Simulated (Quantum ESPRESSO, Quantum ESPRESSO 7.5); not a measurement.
# 1T-SnO2, 2 layers, AA stacking, stepped through the field along the normal

Wanted: a table for 1T-SnO2, 2 layers, AA stacking against the field along the normal, and what can be fitted to it.

Main program and level: Quantum ESPRESSO 7.5; plane-wave DFT, PBE, GBRV ultrasoft pseudopotentials (geometry by pw.x at PBE-D3(BJ), GBRV ultrasoft).

## Step 1: The starting structure

The cell holds 6 atoms: 4 O and 2 Sn. Cell: a = 3.220 Å, b = 3.220 Å, c = 23.778 Å, α = 90.0°, β = 90.0°, γ = 120.0°. It derives from SnO2. Vacuum lies along c.

Set-up: Cell and atoms are relaxed without a field with a D3(BJ) correction and then held. Sawtooth field with dipole correction, 17 Å of vacuum in the starting cell, Fermi-Dirac smearing of 0.002 Ry; bands along a path at each field.

Members -0.05, 0.1, -0.1, 0.2, -0.2, 0.3 and -0.3 took the same steps and show in the table alone.

This sheet is a model structure: its symmetry is held, and its stability is not tested here.

## Step 2: Variable-cell relaxation of the reference

What the set-up leaves free in this member is relaxed.

Contents of ref.relax.in:

```
&control
  prefix = 'ref.relax'
  outdir = './out'
  pseudo_dir = './pseudo'
  nstep = 80
  forc_conv_thr = 0.0004
  calculation = 'vc-relax'
  etot_conv_thr = 1e-06
/
&system
  ibrav = 0
  nat = 6
  ntyp = 2
  ecutwfc = 50
  ecutrho = 250
  vdw_corr = 'grimme-d3'
  dftd3_version = 4
  occupations = 'smearing'
  smearing = 'fd'
  degauss = 0.004
/
&electrons
  conv_thr = 1e-09
  mixing_beta = 0.4
  electron_maxstep = 120
  mixing_mode = 'plain'
/
&ions
/
&cell
  cell_dofree = '2Dxy'
  press_conv_thr = 0.3
/
ATOMIC_SPECIES
  O   15.9990  o_pbe_v1.2.uspp.F.UPF
  Sn  118.7100  sn_pbe_v1.4.uspp.F.UPF
CELL_PARAMETERS angstrom
  3.22000000000000 0.00000000000000 0.00000000000000
  -1.61000000000000 2.78860180018589 0.00000000000000
  0.00000000000000 0.00000000000000 23.77770876399966
ATOMIC_POSITIONS crystal
  O   0.666666666700 0.333333333300 0.357477673075
  Sn  0.000000000000 0.000000000000 0.395093879071
  O   0.333333333300 0.666666666700 0.432710085068
  O   0.666666666700 0.333333333300 0.567289914932
  Sn  0.000000000000 0.000000000000 0.604906120929
  O   0.333333333300 0.666666666700 0.642522326925
K_POINTS automatic
  12 12 1 0 0 0
```

Command:

```bash
$ OMP_NUM_THREADS=1 mpirun -n 4 pw.x -nk 4 -in ref.relax.in > ref.relax.out
```

The program printed:

```text
Program PWSCF v.7.5 starts
[citation notice left out]

     Parallel version (MPI & OpenMP), running on       4 processor cores
     Number of MPI processes:                 4
     Threads/MPI process:                     1

     MPI processes distributed on     1 nodes
[...]
Current dimensions of program PWSCF are:
     Max number of different atomic species (ntypx) = 10
     Max number of k-points (npk) =  40000
     Max angular momentum in pseudopotentials (lmaxx) =  4
     Message from routine setup:
     using ibrav=0 with symmetry is DISCOURAGED, use correct ibrav instead

     K-points division:     npool     =       4
     Subspace diagonalization in iterative solution of the eigenvalue problem:
     a serial algorithm will be used

     G-vector sticks info
     --------------------
     sticks:   dense  smooth     PW     G-vecs:    dense   smooth      PW
     Sum         649     511    151                96311    68981   11373

     Using Slab Decomposition

     bravais-lattice index     =            0
     lattice parameter (alat)  =       6.0849  a.u.
     unit-cell volume          =    1440.8175 (a.u.)^3
     number of atoms/cell      =            6
     number of atomic types    =            2
     number of electrons       =        52.00
     number of Kohn-Sham states=           31
     kinetic-energy cutoff     =      50.0000  Ry
     charge density cutoff     =     250.0000  Ry
     scf convergence threshold =      1.0E-09
     mixing beta               =       0.4000
     number of iterations used =            8  plain     mixing
     energy convergence thresh.=      1.0E-06
     force convergence thresh. =      4.0E-04
     press convergence thresh. =      3.0E-01
     Exchange-correlation=  SLA  PW   PBX  PBC
                           (   1   4   3   4   0   0   0)
     nstep                     =           80

     celldm(1)=   6.084918  celldm(2)=   0.000000  celldm(3)=   0.000000
     celldm(4)=   0.000000  celldm(5)=   0.000000  celldm(6)=   0.000000

     crystal axes: (cart. coord. in units of alat)
               a(1) = (   1.000000   0.000000   0.000000 )
               a(2) = (  -0.500000   0.866025   0.000000 )
               a(3) = (   0.000000   0.000000   7.384382 )

     reciprocal axes: (cart. coord. in units 2 pi/alat)
               b(1) = (  1.000000  0.577350 -0.000000 )
               b(2) = (  0.000000  1.154701  0.000000 )
               b(3) = (  0.000000 -0.000000  0.135421 )

     PseudoPot. # 1 for O  read from file:
     ./pseudo/o_pbe_v1.2.uspp.F.UPF
     Pseudo is Ultrasoft + core correction, Zval =  6.0
     Generated by new atomic code, or converted to UPF format
     Using radial grid of  737 points,  5 beta functions with:
                l(1) =   0
                l(2) =   0
                l(3) =   1
                l(4) =   1
                l(5) =   2
     Q(r) pseudized with  8 coefficients,  rinner =    0.900   0.900   0.900
                                                       0.900   0.900

     PseudoPot. # 2 for Sn read from file:
     ./pseudo/sn_pbe_v1.4.uspp.F.UPF
     Pseudo is Ultrasoft + core correction, Zval = 14.0
     Generated by new atomic code, or converted to UPF format
     Using radial grid of  891 points,  6 beta functions with:
                l(1) =   0
                l(2) =   0
                l(3) =   1
                l(4) =   1
                l(5) =   2
                l(6) =   2
     Q(r) pseudized with  8 coefficients,  rinner =    1.350   1.350   1.350
                                                       1.350   1.350

     atomic species   valence    mass     pseudopotential
     O                 6.00    15.99900     O ( 1.00)
     Sn               14.00   118.71000     Sn( 1.00)

     12 Sym. Ops., with inversion, found

   Cartesian axes

     site n.     atom                  positions (alat units)
         1        O      tau(   1) = (   0.5000000   0.2886751   2.6397516  )
         2        Sn     tau(   2) = (   0.0000000   0.0000000   2.9175240  )
         3        O      tau(   3) = (  -0.0000000   0.5773503   3.1952964  )
         4        O      tau(   4) = (   0.5000000   0.2886751   4.1890852  )
         5        Sn     tau(   5) = (   0.0000000   0.0000000   4.4668576  )
         6        O      tau(   6) = (  -0.0000000   0.5773503   4.7446301  )

     --------------------------------------------
     DFT-D3 Dispersion Correction (3-body terms):
     --------------------------------------------
       Reference C6 values for interpolation:

         atom   Coordination number   C6
         O          0.000            31.01
         O          0.993            25.63
         O          1.989            20.74
         Sn         0.000          1255.14
         Sn         0.951          1084.09
         Sn         1.950          1010.83
         Sn         2.926           818.29
         Sn         3.912           672.20

       Values used:

         atom   Coordination number  R0_AB[au]  C6      C8
         O          2.947            2.345     20.74    418.58
         Sn         9.899            3.957    672.20  84369.06
         O          2.951            2.345     20.74    418.58
         O          2.951            2.345     20.74    418.58
         Sn         9.899            3.957    672.20  84369.06
         O          2.947            2.345     20.74    418.58

         Molecular C6 ( Ry / a.u.^6 ) =      4777.50

     number of k points=    19  Fermi-Dirac smearing, width (Ry)=  0.0040
                       cart. coord. in units 2pi/alat
        k(    1) = (   0.0000000   0.0000000   0.0000000), wk =   0.0138889
        k(    2) = (   0.0000000   0.0962250   0.0000000), wk =   0.0833333
        k(    3) = (   0.0000000   0.1924501   0.0000000), wk =   0.0833333
        k(    4) = (   0.0000000   0.2886751   0.0000000), wk =   0.0833333
        k(    5) = (   0.0000000   0.3849002   0.0000000), wk =   0.0833333
        k(    6) = (   0.0000000   0.4811252   0.0000000), wk =   0.0833333
        k(    7) = (   0.0000000  -0.5773503   0.0000000), wk =   0.0416667
        k(    8) = (   0.0833333   0.1443376   0.0000000), wk =   0.0833333
        k(    9) = (   0.0833333   0.2405626   0.0000000), wk =   0.1666667
        k(   10) = (   0.0833333   0.3367877   0.0000000), wk =   0.1666667
[...]
k(   19) = (   0.3333333   0.5773503   0.0000000), wk =   0.0277778

     Dense  grid:    96311 G-vectors     FFT dimensions: (  32,  32, 240)

     Smooth grid:    68981 G-vectors     FFT dimensions: (  27,  27, 216)

[...]
Self-consistent Calculation

     iteration #  1     ecut=    50.00 Ry     beta= 0.40
     Davidson diagonalization with overlap
     ethr =  1.00E-06,  avg # of iterations =  9.0

     negative rho (up, down):  9.261E-04 0.000E+00

     total cpu time spent up to now is       91.3 secs

     total energy              =    -447.80602447 Ry
     estimated scf accuracy    <       0.00346105 Ry

[...]
iteration #  9     ecut=    50.00 Ry     beta= 0.40
[...]
negative rho (up, down):  7.867E-04 0.000E+00

[...]
End of self-consistent calculation

[...]
the Fermi energy is    -1.1794 ev

!    total energy              =    -447.80651491 Ry
     estimated scf accuracy    <          6.1E-10 Ry
     smearing contrib. (-TS)   =      -0.00000000 Ry
     internal energy E=F+TS    =    -447.80651491 Ry

     The total energy is F=E-TS. E is the sum of the following terms:
     one-electron contribution =   -3217.80374603 Ry
     hartree contribution      =    1628.04029397 Ry
     xc contribution           =    -115.59016860 Ry
     ewald contribution        =    1257.60721840 Ry
     DFT-D3 Dispersion         =      -0.06011267 Ry

     convergence has been achieved in   9 iterations

     negative rho (up, down):  7.867E-04 0.000E+00

     Forces acting on atoms (cartesian axes, Ry/au):

     atom    1 type  1   force =     0.00000000    0.00000000   -0.01606908
     atom    2 type  2   force =     0.00000000    0.00000000    0.00088006
     atom    3 type  1   force =     0.00000000   -0.00000000    0.01801798
     atom    4 type  1   force =     0.00000000    0.00000000   -0.01801798
     atom    5 type  2   force =     0.00000000    0.00000000   -0.00088006
     atom    6 type  1   force =     0.00000000    0.00000000    0.01606908

     Total force =     0.034165     Total SCF correction =     0.000148

     Computing stress (Cartesian axis) and pressure

     negative rho (up, down):  7.867E-04 0.000E+00
          total   stress  (Ry/bohr**3)                   (kbar)     P=       -6.02
  -0.00007202  -0.00000000   0.00000000          -10.59       -0.00        0.00
   0.00000000  -0.00007202   0.00000000            0.00      -10.59        0.00
   0.00000000   0.00000000   0.00002129            0.00        0.00        3.13

     Energy error            =      8.4E-03 Ry
     Gradient error          =      1.8E-02 Ry/Bohr
     Cell gradient error     =      1.1E+01 kbar

     number of scf cycles    =   3
     number of bfgs steps    =   2

     enthalpy           old  =    -447.7981077522 Ry
     enthalpy           new  =    -447.8065149118 Ry

     CASE: enthalpy          _new < enthalpy          _old

     new trust radius        =       0.0547104117 bohr
     new conv_thr            =       0.0000000005 Ry

     new unit-cell volume =   1462.13868 a.u.^3 (   216.66660 Ang^3 )
     density =      2.31006 g/cm^3

CELL_PARAMETERS (angstrom)
   3.243737226  -0.000000000   0.000000000
  -1.621868613   2.809158840   0.000000000
   0.000000000   0.000000000  23.777708764

ATOMIC_POSITIONS (crystal)
O                0.6666666667        0.3333333333        0.3532367399
Sn              -0.0000000000       -0.0000000000        0.3952354002
O                0.3333333333        0.6666666667        0.4371237760
O                0.6666666667        0.3333333333        0.5628762240
Sn               0.0000000000        0.0000000000        0.6047645998
O                0.3333333333        0.6666666667        0.6467632601

[...]
NEW-OLD atomic charge density approx. for the potential
     New effective cutoffs (rho, wfc):  249.68   49.97

     Check: negative core charge=   -0.000002

     negative rho (up, down):  1.106E-03 0.000E+00

     total cpu time spent up to now is      119.4 secs

     per-process dynamical memory:   104.0 Mb

[...]
!    total energy              =    -447.80909802 Ry
[...]
Total force =     0.007612     Total SCF correction =     0.000041
[...]
number of bfgs steps    =   3
[...]
new trust radius        =       0.0337460566 bohr
[...]
!    total energy              =    -447.81038035 Ry
[...]
Total force =     0.004681     Total SCF correction =     0.000009
[...]
number of bfgs steps    =   4
[...]
new trust radius        =       0.0497216784 bohr
[...]
!    total energy              =    -447.81141908 Ry
[...]
Total force =     0.008443     Total SCF correction =     0.000035
[...]
number of bfgs steps    =   5
[...]
new trust radius        =       0.0204775759 bohr
[...]
!    total energy              =    -447.81232296 Ry
[...]
Total force =     0.008465     Total SCF correction =     0.000006
[...]
number of bfgs steps    =  18
[...]
new trust radius        =       0.0293985339 bohr
[...]
Self-consistent Calculation

     iteration #  1     ecut=    50.00 Ry     beta= 0.40
     Davidson diagonalization with overlap
     ethr =  1.00E-06,  avg # of iterations =  8.9

     negative rho (up, down):  8.157E-04 0.000E+00

     total cpu time spent up to now is      745.4 secs

     total energy              =    -447.81177707 Ry
     estimated scf accuracy    <       0.00166472 Ry

[...]
iteration # 12     ecut=    50.00 Ry     beta= 0.40
[...]
negative rho (up, down):  7.979E-04 0.000E+00

[...]
End of self-consistent calculation

          k = 0.0000 0.0000 0.0000 (  8573 PWs)   bands (ev):

   -22.3974 -22.3960 -22.1769 -22.1769 -22.1767 -22.1767 -21.9770 -21.9770
   -21.9768 -21.9768 -20.3432 -20.2799 -18.6264 -18.5384  -6.1907  -5.9359
    -3.6619  -3.6619  -3.6354  -3.6354  -3.3832  -3.2103  -3.2103  -3.1780
    -3.1780  -2.7468  -0.0186   0.6675   3.3350   3.4982   5.2507

          k = 0.0000 0.0967 0.0000 (  8540 PWs)   bands (ev):

   -22.3696 -22.3686 -22.2324 -22.2315 -22.1607 -22.1606 -21.9947 -21.9940
   -21.9778 -21.9774 -20.2949 -20.2327 -18.5128 -18.4278  -6.2909  -6.1076
    -4.1052  -3.9731  -3.8574  -3.8229  -3.5576  -3.3571  -3.1230  -3.0865
    -2.9959  -2.6145   0.3736   0.9492   3.5814   3.7727   5.3832

          k = 0.0000 0.1933 0.0000 (  8546 PWs)   bands (ev):

   -22.4258 -22.4232 -22.2595 -22.2587 -22.1209 -22.1205 -22.0237 -22.0229
   -21.9762 -21.9757 -20.1440 -20.0852 -18.2248 -18.1482  -6.6654  -6.5988
    -4.8856  -4.6345  -4.2453  -4.2007  -3.8113  -3.5317  -3.0171  -2.9681
    -2.8711  -2.5052   1.2392   1.6104   4.1515   4.4164   5.7745

          k = 0.0000 0.2900 0.0000 (  8616 PWs)   bands (ev):

   -22.6311 -22.6274 -22.1702 -22.1697 -22.0836 -22.0832 -22.0410 -22.0405
   -21.9561 -21.9559 -19.8906 -19.8378 -17.8742 -17.8110  -7.3444  -7.2773
    -5.5933  -5.3501  -4.6723  -4.6202  -3.9748  -3.6069  -2.9543  -2.8908
    -2.7752  -2.4794   2.1416   2.3210   4.6331   4.9739   6.3828

          k = 0.0000 0.3867 0.0000 (  8632 PWs)   bands (ev):

   -22.8202 -22.8165 -22.1295 -22.1289 -22.0718 -22.0708 -22.0117 -22.0110
   -21.9091 -21.9090 -19.5721 -19.5285 -17.5699 -17.5248  -8.0395  -7.9865
    -6.1938  -5.9798  -5.0487  -4.9921  -3.9698  -3.5989  -2.9233  -2.8473
    -2.7007  -2.5112   2.7366   2.8536   4.7505   5.1401   7.0746

          k = 0.0000 0.4833 0.0000 (  8630 PWs)   bands (ev):

   -22.9478 -22.9443 -22.1343 -22.1337 -22.0731 -22.0719 -21.9612 -21.9603
   -21.8637 -21.8635 -19.2834 -19.2516 -17.3830 -17.3583  -8.5310  -8.5029
    -6.6223  -6.4167  -5.3049  -5.2460  -3.8857  -3.5656  -2.9102  -2.8261
    -2.6545  -2.5715   2.9582   3.0676   4.8374   5.1533   7.7740

[...]
-2.5937  -2.4601   3.7642   3.7815
[key lines of the parts left out:]
total energy              =    -447.81237063 Ry
the Fermi energy is    -1.1612 ev
convergence has been achieved in  15 iterations
```

Wall time 17 min (4 MPI ranks of Arm Neoverse V1, shared host); peak memory 0.82 GiB.

Step by step (22 of 25):

| step | energy less that of the first step (eV) | largest force (eV/Å) | volume (Å³) |
| --- | --- | --- | --- |
| 1 | 0.0000 | 1.7583 | 213.51 |
| 2 | -0.2351 | 1.0695 | 216.11 |
| 3 | -0.3495 | 0.4633 | 217.30 |
| 4 | -0.3847 | 0.1184 | 216.67 |
| 6 | -0.4163 | 0.1257 | 212.20 |
| 7 | -0.4192 | 0.0614 | 211.06 |
| 8 | -0.4195 | 0.0237 | 210.95 |
| 9 | -0.4196 | 0.0244 | 210.97 |
| 10 | -0.4197 | 0.0300 | 211.00 |
| 11 | -0.4198 | 0.0361 | 211.02 |
| 12 | -0.4201 | 0.0429 | 211.04 |
| 14 | -0.4210 | 0.0601 | 211.12 |
| 15 | -0.4218 | 0.0712 | 211.17 |
| 16 | -0.4230 | 0.0845 | 211.23 |
| 17 | -0.4247 | 0.0984 | 211.32 |
| 18 | -0.4267 | 0.1112 | 211.43 |
| 19 | -0.4286 | 0.1144 | 211.56 |
| 20 | -0.4292 | 0.0936 | 211.57 |
| 22 | -0.4305 | 0.0043 | 211.32 |
| 23 | -0.4305 | 0.0008 | 211.27 |
| 24 | -0.4305 | 0.0001 | 211.27 |
| 25 | -0.4209 | 0.0006 | 211.27 |

| cell as run | before | after | change |
| --- | --- | --- | --- |
| a (Å) | 3.220 | 3.203 | -0.5 % |
| b (Å) | 3.220 | 3.203 | -0.5 % |

The atoms that moved most (Å, along periodic axes as changes of fractional coordinates times the final cell, across vacuum about the mean position):

| atom | dx | dy | dz | length |
| --- | --- | --- | --- | --- |
| O4 | 0.000 | 0.000 | -0.285 | 0.285 |
| O3 | 0.000 | 0.000 | 0.285 | 0.285 |
| Sn5 | 0.000 | 0.000 | -0.160 | 0.160 |
| Sn2 | 0.000 | 0.000 | 0.160 | 0.160 |
| O1 | 0.000 | 0.000 | 0.032 | 0.032 |
| O6 | 0.000 | 0.000 | -0.032 | 0.032 |

 The last row is no step: it is a fresh SCF in the final cell with a new plane-wave basis, +10 meV from the row before.

This step gave:

```
free energy  : -6092.7894 eV
Fermi energy : -1.174 eV
```

(Part 1 of 4 ends here.)

[Logs are printed without paths, hosts, clocks, repeated set-up lines and the standing remarks that a program may print on its own settings, such as how far it seeks lower states.]

[Hosts, paths, dates, database ids (printed as entryN), source tags and the programs' standing remarks are cut or masked in the printed files.]

[Maps of the electrostatic potential energy from the unnamed code leave out the sawtooth potential of an applied field or a dipole correction, so their vacuum need not be flat; planar profiles and work functions include it.]
